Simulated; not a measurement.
## Simulated STM of Fe(100)-(2x1)-Au surface alloy

Aim: Tersoff-Hamann images and vacuum spectra of Fe(100)-(2x1)-Au surface alloy.

Program: an electronic-structure code. Level of theory: plane-wave DFT, PBE, built-in PAW, in the first sound run; inputs show where later runs differ. Results are calculated unless marked as measured.

## 1. The starting structure

The cell holds 10 atoms: 9 Fe and 1 Au. Its edges and angles: a = 5.740 Å, b = 2.870 Å, c = 23.104 Å, α = 90.0°, β = 90.0°, γ = 90.0°. Vacuum lies along c.

Structure file:

```cif
data_structure
_symmetry_space_group_name_H-M 'P 1'
_symmetry_Int_Tables_number 1
_cell_length_a 5.7400
_cell_length_b 2.8700
_cell_length_c 23.1040
_cell_angle_alpha 90.000
_cell_angle_beta 90.000
_cell_angle_gamma 90.000
_cell_volume 380.61
loop_
_atom_site_label
_atom_site_type_symbol
_atom_site_fract_x
_atom_site_fract_y
_atom_site_fract_z
_atom_site_occupancy
Fe1 Fe 0.00000 0.00000 0.36790 1
Fe2 Fe 0.50000 0.00000 0.36790 1
Fe3 Fe 0.25000 0.50000 0.43001 1
Fe4 Fe 0.75000 0.50000 0.43001 1
Fe5 Fe 0.00000 0.00000 0.49212 1
Fe6 Fe 0.50000 0.00000 0.49212 1
Fe7 Fe 0.25000 0.50000 0.55423 1
Fe8 Fe 0.75000 0.50000 0.55423 1
Fe9 Fe 0.00000 0.00000 0.61634 1
Au10 Au 0.50000 0.00000 0.63210 1
```

## 2. Relaxation

The structure is relaxed first, because levels and dipoles at a surface follow the positions of the outer atoms.

Contents of input.yaml:

```yaml
crystal:
  lattice:
    - [5.74, 0.0, 0.0]
    - [0.0, 2.87, 0.0]
    - [0.0, 0.0, 23.104]
  atoms:
    - { symbol: Fe, position: [0.0, 0.0, 0.367901662], spin: 2.5 }
    - { symbol: Fe, position: [0.5, 0.0, 0.367901662], spin: 2.5 }
    - { symbol: Fe, position: [0.25, 0.5, 0.4300121191], spin: 2.5 }
    - { symbol: Fe, position: [0.75, 0.5, 0.4300121191], spin: 2.5 }
    - { symbol: Fe, position: [0.0, 0.0, 0.4921225762], spin: 2.5 }
    - { symbol: Fe, position: [0.5, 0.0, 0.4921225762], spin: 2.5 }
    - { symbol: Fe, position: [0.25, 0.5, 0.5542330332], spin: 2.5 }
    - { symbol: Fe, position: [0.75, 0.5, 0.5542330332], spin: 2.5 }
    - { symbol: Fe, position: [0.0, 0.0, 0.6163434903], spin: 2.5 }
    - { symbol: Au, position: [0.5, 0.0, 0.632098338] }
magnetization:
  spin_polarized: true
kpoints:
  mp_grid: { grid: [5, 10, 1] }
hamiltonian:
  xc: pbe
scf:
  occupations: { method: fermi_dirac, width: 0.1 }
  convergence: { dr2_threshold: 1.0e-08 }
efield:
  axis: 3
  dipole_correction: true
  ramp_position: 0.97
  ramp_width: 0.06
relax:
  f_tol: 0.015
  max_steps: 90
  constraints: [{ sites: [0, 1, 2, 3] }]
output:
  write_potential: true
  write_density: true
  volumetric_format: npy
```

Run with:

```console
$ dft run input.yaml --threads 4 --pin off --max-ram 6144MiB --backend cpu --events-out ev --progress --plain --runs-dir out
```

Numbers of over 12 decimals in the logs are rounded to 6 here.

The log of the run:

```text
Engine: dft, aarch64-unknown-linux-gnu
Pseudopotentials: kind: paw
Pseudopotential: Fe, paw, valence charge 16, recommended cutoff 420 eV (normal), Fe.paw
Pseudopotential: Au, paw, valence charge 19, recommended cutoff 420 eV (normal), Au.paw
Functional definition: PBE
  parameter kappa = 0.804
  parameter beta = 0.066725
  exchange = pbe_x(kappa = kappa, mu = beta*pi^2/3)
  correlation = pbe_c(beta = beta)
Crystal: 10 atoms, lattice volume = 380.611 Å³
Basis set: ecut = 420 eV, 7447 PW (Γ), exchange–correlation on 80×40×320 points (8 copies of the dense FFT grid, shifted against one another)
Bands: 112, of which v1, the nominal top of the filled ones, is band 82 counted from 1 (81 counted from 0)
Symmetry: 4 space group operations
k-points: 18 of 50
Non-local potential: Fe, projectors of the file, l = 0: 3, l = 1: 2, l = 2: 3, l = 3: 1
Non-local potential: Au, projectors of the file, l = 0: 3, l = 1: 2, l = 2: 2, l = 3: 1
PAW form: soft (Blöchl's): semilocal exchange-correlation on the pseudo side does not see the compensation charge
PAW one-centre angular grid: Fe, 590 points (default); XC on 64 Gauss nodes
PAW one-centre angular grid: Au, 590 points (default); XC on 64 Gauss nodes
Initial density: superposition of atomic densities (neutral atoms: chi_scale 0, normalization atom)
Starting moments: Σ|m| = 22.5 μB on 9 of 10 sites
Initial wavefunctions: pseudopotential atomic-orbital guess
Functional: x = pbe(κ = 0.804, μ = 0.219515), c = pbe(β = 0.066725)
SCF iter   1: F=—  HF=-53468.212471 eV  |F-HF|=—  |Δ(HF+E_count)|=         —  Δρ=4.72e-2 (↑2.83e-2 ↓4.72e-2)  dr2=9.02e1  dr2_m=1.93e0  M=22.993 μB ∫|m|=23.242 μB  β_m=1.00  ethr=3.10e-3  p=0.000 e·Å  D=7.91e-7 V/Å  ΔV_dip=-0.00 eV  dr2_dipole=1.14e1  V_vac-E_F(+/−)=6.75/6.75 eV  ⟨swp⟩=9.2  Hψ=19943  notcnv=0  defer=168
Mixer restart at iter 1: flushing history
efield: sawtooth ramp at fractional position 0.9700 (set: `efield.ramp_position`, or a place that a band, a saddle search or an elastic batch's reference lends), width 0.0600; the density the first Hamiltonian is built on has a dipole p = 0.000 e·Å; the dipole correction subtracts the counter field D = 7.91e-7 V/Å, which shifts the + side's vacuum level by -0.00 eV against the − side's; the planar-averaged density in the ramp window peaks in size at 9.0e-6 e/Å³
preconditioner: auto → LDOS  [metal: Δε(μ)=0.005 eV  Ē_g=6.399 eV  σ=0.100 eV  W_gap=0.01  n_scr=74 (ndim 8)  ℏωp=17.3 eV  f_vac=0.597  D(μ)=14.17/eV (n_scr^D=124)]
spin=Collinear: LDOS preconditioning applied to the charge; magnetization (m = ρ↑ − ρ↓) channel mixes plain (no charge-response kernel on spin).
SCF iter   2: F=—  HF=-53464.428429 eV  |F-HF|=—  |Δ(HF+E_count)|=    3.78e0  Δρ=2.46e-2 (↑2.46e-2 ↓1.83e-2)  dr2=2.89e1  dr2_m=2.91e-1  M=23.574 μB ∫|m|=24.244 μB  β_m=0.36  ethr=3.10e-3  p=-0.030 e·Å  D=-1.42e-2 V/Å  ΔV_dip=0.33 eV  dr2_dipole=4.36e0  V_vac-E_F(+/−)=5.79/5.46 eV  ⟨swp⟩=3.0  Hψ=7219  notcnv=0  defer=319
density mixer auto → msr1: a metal under ldos (density of states about μ 2.64 of a free-electron gas's, 74 screened modes)
SCF iter   3: F=—  HF=-53467.278437 eV  |F-HF|=—  |Δ(HF+E_count)|=    2.85e0  Δρ=1.33e-2 (↑1.33e-2 ↓7.28e-3)  dr2=5.85e0  dr2_m=1.54e-1  M=23.463 μB ∫|m|=24.446 μB  β_m=0.41  ethr=3.10e-3  p=-0.058 e·Å  D=-2.77e-2 V/Å  ΔV_dip=0.64 eV  dr2_dipole=1.29e0  V_vac-E_F(+/−)=4.94/4.30 eV  ⟨swp⟩=2.6  Hψ=6338  notcnv=0  defer=316
SCF iter   4: F=—  HF=-53468.689911 eV  |F-HF|=—  |Δ(HF+E_count)|=    1.41e0  Δρ=8.71e-3 (↑8.71e-3 ↓6.71e-3)  dr2=1.00e0  dr2_m=1.51e-1  M=23.571 μB ∫|m|=24.694 μB  β_m=0.61  ethr=3.10e-3  p=-0.067 e·Å  D=-3.18e-2 V/Å  ΔV_dip=0.73 eV  dr2_dipole=2.63e-1  V_vac-E_F(+/−)=4.54/3.81 eV  ⟨swp⟩=2.1  Hψ=4778  notcnv=0  defer=314
SCF iter   5: F=—  HF=-53469.263298 eV  |F-HF|=—  |Δ(HF+E_count)|=   5.73e-1  Δρ=2.37e-3 (↑1.53e-3 ↓2.37e-3)  dr2=1.05e-2  dr2_m=1.04e-2  M=23.833 μB ∫|m|=24.935 μB  β_m=0.69  ethr=6.15e-4  p=-0.062 e·Å  D=-2.95e-2 V/Å  ΔV_dip=0.68 eV  dr2_dipole=3.78e-5  V_vac-E_F(+/−)=4.45/3.77 eV  ⟨swp⟩=2.6  Hψ=6784  notcnv=0  defer=315
SCF iter   6: F=—  HF=-53469.280407 eV  |F-HF|=—  |Δ(HF+E_count)|=         —  Δρ=2.33e-3 (↑2.33e-3 ↓1.59e-3)  dr2=4.86e-3  dr2_m=1.26e-2  M=24.010 μB ∫|m|=25.105 μB  β_m=0.69  ethr=6.47e-6  p=-0.062 e·Å  D=-2.94e-2 V/Å  ΔV_dip=0.68 eV  dr2_dipole=2.63e-5  V_vac-E_F(+/−)=4.49/3.81 eV  ⟨swp⟩=2.6  Hψ=8971  notcnv=0  defer=320
SCF iter   7: F=—  HF=-53469.280691 eV  |F-HF|=—  |Δ(HF+E_count)|=   2.84e-4  Δρ=1.01e-3 (↑1.01e-3 ↓6.35e-4)  dr2=2.46e-3  dr2_m=2.06e-3  M=24.034 μB ∫|m|=25.131 μB  β_m=0.85  ethr=2.98e-6  p=-0.063 e·Å  D=-3.01e-2 V/Å  ΔV_dip=0.69 eV  dr2_dipole=4.12e-4  V_vac-E_F(+/−)=4.51/3.82 eV  ⟨swp⟩=2.1  Hψ=5982  notcnv=0  defer=320
SCF iter   8: F=—  HF=-53469.281113 eV  |F-HF|=—  |Δ(HF+E_count)|=   4.22e-4  Δρ=5.48e-4 (↑5.48e-4 ↓2.98e-4)  dr2=2.09e-3  dr2_m=1.09e-4  M=24.044 μB ∫|m|=25.144 μB  β_m=0.66  ethr=1.51e-6  p=-0.063 e·Å  D=-3.00e-2 V/Å  ΔV_dip=0.69 eV  dr2_dipole=2.58e-5  V_vac-E_F(+/−)=4.53/3.83 eV  ⟨swp⟩=2.2  Hψ=7329  notcnv=0  defer=320
SCF iter   9: F=—  HF=-53469.280535 eV  |F-HF|=—  |Δ(HF+E_count)|=   5.78e-4  Δρ=1.58e-4 (↑1.58e-4 ↓1.04e-4)  dr2=4.02e-4  dr2_m=2.47e-5  M=24.046 μB ∫|m|=25.145 μB  β_m=0.68  ethr=1.28e-6  p=-0.063 e·Å  D=-3.00e-2 V/Å  ΔV_dip=0.69 eV  dr2_dipole=1.27e-4  V_vac-E_F(+/−)=4.53/3.83 eV  ⟨swp⟩=2.7  Hψ=7171  notcnv=0  defer=320
SCF iter  10: F=—  HF=-53469.280590 eV  |F-HF|=—  |Δ(HF+E_count)|=   5.52e-5  Δρ=7.64e-5 (↑7.64e-5 ↓6.86e-5)  dr2=5.77e-5  dr2_m=6.50e-6  M=24.048 μB ∫|m|=25.147 μB  β_m=0.58  ethr=2.46e-7  p=-0.062 e·Å  D=-2.97e-2 V/Å  ΔV_dip=0.69 eV  dr2_dipole=1.81e-7  V_vac-E_F(+/−)=4.53/3.84 eV  ⟨swp⟩=2.0  Hψ=5386  notcnv=0  defer=320
SCF iter  11: F=—  HF=-53469.280584 eV  |F-HF|=—  |Δ(HF+E_count)|=   6.27e-6  Δρ=3.49e-5 (↑2.14e-5 ↓3.49e-5)  dr2=6.04e-6  dr2_m=1.73e-6  M=24.049 μB ∫|m|=25.148 μB  β_m=0.60  ethr=3.54e-8  p=-0.062 e·Å  D=-2.96e-2 V/Å  ΔV_dip=0.68 eV  dr2_dipole=2.25e-7  V_vac-E_F(+/−)=4.53/3.85 eV  ⟨swp⟩=2.1  Hψ=5744  notcnv=0  defer=320
SCF iter  12: F=—  HF=-53469.280585 eV  |F-HF|=—  |Δ(HF+E_count)|=   1.20e-6  Δρ=1.38e-5 (↑1.38e-5 ↓8.57e-6)  dr2=1.02e-6  dr2_m=2.01e-7  M=24.049 μB ∫|m|=25.148 μB  β_m=0.59  ethr=3.71e-9  p=-0.062 e·Å  D=-2.95e-2 V/Å  ΔV_dip=0.68 eV  dr2_dipole=4.39e-8  V_vac-E_F(+/−)=4.53/3.85 eV  ⟨swp⟩=3.7  Hψ=8299  notcnv=0  defer=320
[...]
spin=Collinear: LDOS preconditioning applied to the charge; magnetization (m = ρ↑ − ρ↓) channel mixes plain (no charge-response kernel on spin).
SCF iter   2: F=—  HF=-53469.310945 eV  |F-HF|=—  |Δ(HF+E_count)|=   1.76e-4  Δρ=8.82e-5 (↑7.84e-5 ↓8.82e-5)  dr2=1.34e-4  dr2_m=1.25e-6  M=23.963 μB ∫|m|=25.036 μB  β_m=0.32  ethr=3.53e-7  p=-0.062 e·Å  D=-2.95e-2 V/Å  ΔV_dip=0.68 eV  dr2_dipole=2.29e-5  V_vac-E_F(+/−)=4.53/3.85 eV  ⟨swp⟩=2.0  Hψ=6698  notcnv=0  defer=313
density mixer auto → msr1: a metal under ldos (density of states about μ 2.28 of a free-electron gas's, 74 screened modes)
SCF iter   3: F=—  HF=-53469.310946 eV  |F-HF|=—  |Δ(HF+E_count)|=   1.99e-6  Δρ=6.73e-5 (↑6.73e-5 ↓4.38e-5)  dr2=5.28e-5  dr2_m=2.79e-6  M=23.964 μB ∫|m|=25.037 μB  β_m=0.54  ethr=8.19e-8  p=-0.062 e·Å  D=-2.94e-2 V/Å  ΔV_dip=0.68 eV  dr2_dipole=7.61e-6  V_vac-E_F(+/−)=4.53/3.85 eV  ⟨swp⟩=1.9  Hψ=4523  notcnv=0  defer=313
SCF iter   4: F=—  HF=-53469.310965 eV  |F-HF|=—  |Δ(HF+E_count)|=   1.86e-5  Δρ=2.56e-5 (↑2.15e-5 ↓2.56e-5)  dr2=6.75e-6  dr2_m=1.44e-6  M=23.964 μB ∫|m|=25.038 μB  β_m=0.71  ethr=3.24e-8  p=-0.062 e·Å  D=-2.94e-2 V/Å  ΔV_dip=0.68 eV  dr2_dipole=1.98e-7  V_vac-E_F(+/−)=4.52/3.85 eV  ⟨swp⟩=2.0  Hψ=5339  notcnv=0  defer=313
SCF iter   5: F=—  HF=-53469.310972 eV  |F-HF|=—  |Δ(HF+E_count)|=   7.35e-6  Δρ=4.04e-5 (↑4.04e-5 ↓8.16e-6)  dr2=4.53e-6  dr2_m=1.39e-6  M=23.965 μB ∫|m|=25.039 μB  β_m=0.64  ethr=4.14e-9  p=-0.062 e·Å  D=-2.93e-2 V/Å  ΔV_dip=0.68 eV  dr2_dipole=4.62e-8  V_vac-E_F(+/−)=4.52/3.85 eV  ⟨swp⟩=2.6  Hψ=7078  notcnv=0  defer=313
SCF iter   6: F=—  HF=-53469.310972 eV  |F-HF|=—  |Δ(HF+E_count)|=   8.62e-7  Δρ=7.61e-6 (↑7.61e-6 ↓5.21e-6)  dr2=9.90e-7  dr2_m=8.67e-8  M=23.965 μB ∫|m|=25.039 μB  β_m=0.61  ethr=2.78e-9  p=-0.062 e·Å  D=-2.93e-2 V/Å  ΔV_dip=0.68 eV  dr2_dipole=1.34e-7  V_vac-E_F(+/−)=4.52/3.85 eV  ⟨swp⟩=2.6  Hψ=6762  notcnv=0  defer=313
SCF iter   7: F=—  HF=-53469.310972 eV  |F-HF|=—  |Δ(HF+E_count)|=   3.05e-8  Δρ=3.17e-6 (↑3.17e-6 ↓2.71e-6)  dr2=2.36e-8  dr2_m=2.05e-8  M=23.965 μB ∫|m|=25.039 μB  β_m=0.67  ethr=6.07e-10  p=-0.062 e·Å  D=-2.93e-2 V/Å  ΔV_dip=0.68 eV  dr2_dipole=3.48e-10  V_vac-E_F(+/−)=4.52/3.85 eV  ⟨swp⟩=2.1  Hψ=5499  notcnv=0  defer=313
SCF iter   8: F=—  HF=-53469.310972 eV  |F-HF|=—  |Δ(HF+E_count)|=   1.08e-7  Δρ=1.18e-6 (↑1.18e-6 ↓8.81e-7)  dr2=2.70e-8  dr2_m=2.20e-9  M=23.965 μB ∫|m|=25.039 μB  β_m=0.64  ethr=1.45e-11  p=-0.062 e·Å  D=-2.93e-2 V/Å  ΔV_dip=0.68 eV  dr2_dipole=7.66e-9  V_vac-E_F(+/−)=4.52/3.85 eV  ⟨swp⟩=2.9  Hψ=7721  notcnv=0  defer=313
SCF iter   9: F=—  HF=-53469.310972 eV  |F-HF|=—  |Δ(HF+E_count)|=   1.67e-8  Δρ=9.21e-7 (↑9.21e-7 ↓3.43e-7)  dr2=6.30e-9  dr2_m=7.79e-10  M=23.965 μB ∫|m|=25.039 μB  β_m=0.62  ethr=1.45e-11  p=-0.062 e·Å  D=-2.93e-2 V/Å  ΔV_dip=0.68 eV  dr2_dipole=1.46e-9  V_vac-E_F(+/−)=4.52/3.85 eV  ⟨swp⟩=2.2  Hψ=6563  notcnv=0  defer=313
SCF iter  10: F=-53469.310972 eV  HF=-53469.310972 eV  |F-HF|=4.58e-9  |Δ(HF+E_count)|=   2.44e-9  Δρ=7.95e-7 (↑4.94e-7 ↓7.95e-7)  dr2=6.55e-9  dr2_m=2.09e-10  M=23.965 μB ∫|m|=25.039 μB  ethr=3.87e-12  p=-0.062 e·Å  D=-2.93e-2 V/Å  ΔV_dip=0.68 eV  dr2_dipole=2.98e-10  V_vac-E_F(+/−)=4.52/3.85 eV  ⟨swp⟩=6.8  Hψ=22322  notcnv=0
SCF 4 converged in 10 iterations: F = -53469.310972 eV  dr2 = 6.55e-9
relax step   4: F+E_penalty+E_count = -53469.31097164 eV  Δ(F+E_penalty+E_count) = -2.440e-4 eV  max|allowed force component| = 3.162e-3 eV/Å  Δτ_max = 0.0076 Å  (10 SCF iters, accepted)
NSCF: frozen V_eff on 18 k-points
the band table was solved once a step of the walk had ended and its energy, with any forces and stress, was formed, with the checks that follow a solve (22386 applications of the Hamiltonian). They found nothing against the state; the energy, forces and stress were not computed again (output.eigenvalues in the input reference)
WARN: The output density's exchange-correlation potential varies sharply where the density is thin. Do not read a vacuum level from v_tot or v_xc, or from such a field of the output density. On a cell that repeats whose density bears no net charge and no dipole along the vacuum's axis use v_es (v_loc + v_h of the components); under efield.dipole_correction with no amplitude use v_es + v_field, which holds any externa [...]
SCF converged after 10 iterations
Magnetization: 23.9653 μB (93.4826 up, 69.5174 down)
Absolute magnetization: 25.0405 μB (∫|ρ↑−ρ↓|, with the PAW one-centre terms)
Spin contamination: 0.4819 ħ² per cell (⟨S²⟩ above its minimum at these occupations)
Per-site moments (μB) at R_I (Å): [(2.980685, 1.025266), (2.970900, 1.025266), (2.393525, 1.019563), (2.393525, 1.019563), (2.485514, 1.021957), (2.535634, 1.019563), (2.549764, 1.005981), (2.549764, 1.005981), (2.875964, 1.005981), (0.089399, 1.099071)]
Free energy (F): -53469.310972 eV
Harris-Foulkes:  -53469.310972 eV  (|F-HF|=4.58e-9)
Internal energy: -53468.966162 eV  (E = F + TS)
E sigma→0 (E₀):  -53469.138567 eV
Entropy (-TS):   -0.344810 eV (-34.481 meV/atom)
Fermi energy:    3.201424 eV
Dipole field:    D = -0.029291 V/Å  (p = -0.061611 e·Å, saw-weighted, corrected)
Work function:   Φ+ = 4.5220 eV   Φ− = 3.8453 eV
Levels:          The Fermi level and band energies are counted from a zero that moves with the ramp; work functions are not
--- Per-component energies (eV) ---
  E_band       = -4656.060579
  E_kinetic    = 3735.594790
  E_local      = -284215.071285  (includes V_loc(G=0)·N_el)
  E_nonlocal   = 2070.024967
  E_hartree    = 139228.542014
  E_xc         = -1275.589673
  E_vxc        = -1623.047064  (∫ρ·V_xc dr)
  E_paw        = -22021.073160  (= ΣΔE_a)
  E_vpaw       = -3080.156714  (= ΣTr[D̂ρ^β])
  E_aug_tail   = 0.008757  (compensation charges beyond the density's cutoff)
  E_efield     = 0.000902  (sawtooth field / dipole correction)
  E_vefield    = -0.508403  (∫n·V_field dr)
  E_ewald      = 109008.596526
  E_smearing   = -0.344810  (= −TS)
  E_closure    = -0.000000  (closes the sum)
  Σ components = -53469.310972   (vs F -53469.310972, Δ=0.00e0)
--- Forces (eV/Å), atoms counted from 1 ---
  atom   1  Fe     0.00000000     0.00000000     0.33971867
  atom   2  Fe     0.00000000     0.00000000     0.38925847
  atom   3  Fe     0.01836049     0.00000000    -0.36444588
  atom   4  Fe    -0.01836049     0.00000000    -0.36444588
  atom   5  Fe     0.00000000     0.00000000     0.00316190
  atom   6  Fe     0.00000000     0.00000000     0.00107651
  atom   7  Fe    -0.00090117     0.00000000    -0.00227637
  atom   8  Fe     0.00090117     0.00000000    -0.00227637
  atom   9  Fe     0.00000000     0.00000000    -0.00125465
  atom  10  Au     0.00000000     0.00000000     0.00144442
  max |Σ_I F_I| component: 3.92e-5 eV/Å
--- Band table (eV; the first three rows and the last of 36) ---
  k-point 0 ↑: bands = [... 78 lower, 1.5406, 1.6812, 1.7217, 1.7491, 1.8462, 1.8746, 2.0690, 2.1065, ... 26 higher]
  k-point 1 ↑: bands = [... 78 lower, 1.6032, 1.6956, 1.7909, 1.8033, 1.8598, 1.9406, 2.0904, 2.1049, ... 26 higher]
  k-point 2 ↑: bands = [... 78 lower, 1.6720, 1.7005, 1.7294, 1.8795, 1.8806, 1.9405, 2.0799, 2.1056, ... 26 higher]
  k-point 17 ↓: bands = [... 78 lower, 4.4661, 4.5089, 4.5503, 4.6820, 4.7710, 4.8743, 4.8782, 4.9995, ... 26 higher]
--- Relaxed structure (4 steps of the walk, 4 accepted, 0 SCFs on fresh bases) ---
  F+E_penalty+E_count = -53469.31097164 eV   max|allowed force component| = 3.162e-3 eV/Å
  atoms:
    - { symbol: Fe, position: [0.0, 0.0, 0.367902] }
    - { symbol: Fe, position: [0.5, 0.0, 0.367902] }
    - { symbol: Fe, position: [0.25, 0.5, 0.4300121191] }
    - { symbol: Fe, position: [0.75, 0.5, 0.4300121191] }
    - { symbol: Fe, position: [0.0, 0.0, 0.491519] }
    - { symbol: Fe, position: [0.5, 0.0, 0.491080] }
    - { symbol: Fe, position: [0.245755, 0.5, 0.554242] }
    - { symbol: Fe, position: [0.754245, 0.5, 0.554242] }
    - { symbol: Fe, position: [0.0, 0.0, 0.613877] }
    - { symbol: Au, position: [0.5, 0.0, 0.628078] }
```

The job ended after 5.1 min (4 threads of Arm Neoverse V1, shared host; peak memory 1.8 GiB).

Relaxation path:

```
step  energy less that of the first step (eV)  largest force component (eV/Å)
   1                                   0.0000                          0.3376
   2                                  -0.0222                          0.2050
   3                                  -0.0301                          0.0391
   4                                  -0.0304                          0.0032
```

The run keeps the 4 symmetry operations that it works with, so distortions that break them were not tested.

The atoms that moved most (Å):

```
atom      dx     dy      dz  length
Au10   0.000  0.000  -0.093   0.093
 Fe9   0.000  0.000  -0.057   0.057
 Fe8   0.024  0.000   0.000   0.024
 Fe7  -0.024  0.000   0.000   0.024
 Fe6   0.000  0.000  -0.024   0.024
 Fe5   0.000  0.000  -0.014   0.014
```

Numbers from this step:

* energy at zero smearing: -53469.1386 eV
* total moment: 23.97 μB
* work function, upper face: 4.522 eV
* work function, lower face: 3.845 eV
* dipole along the normal: -0.06161 e·Å
* step between the vacuum levels: 0.6768 eV

Site moment by atom:

```
atom  site moment (μB)
 Fe1              2.98
 Fe2              2.97
 Fe3              2.39
 Fe4              2.39
 Fe5              2.49
 Fe6              2.54
 Fe7              2.55
 Fe8              2.55
 Fe9              2.88
Au10              0.09
```

The relaxation took 4 steps and lowered the energy by 0.030 eV; the largest force on the free atoms ends at 0.0032 eV/Å.

The work function of the upper face is 4.52 eV.

(Continued in part 2 of 3.)

[Logs are printed without paths, hosts, clocks, repeated set-up lines and the standing remarks that a program may print on its own settings, such as how far it seeks lower states.]

[Hosts, paths, dates, database ids (printed as entryN), source tags and the programs' standing remarks are cut or masked in the printed files.]
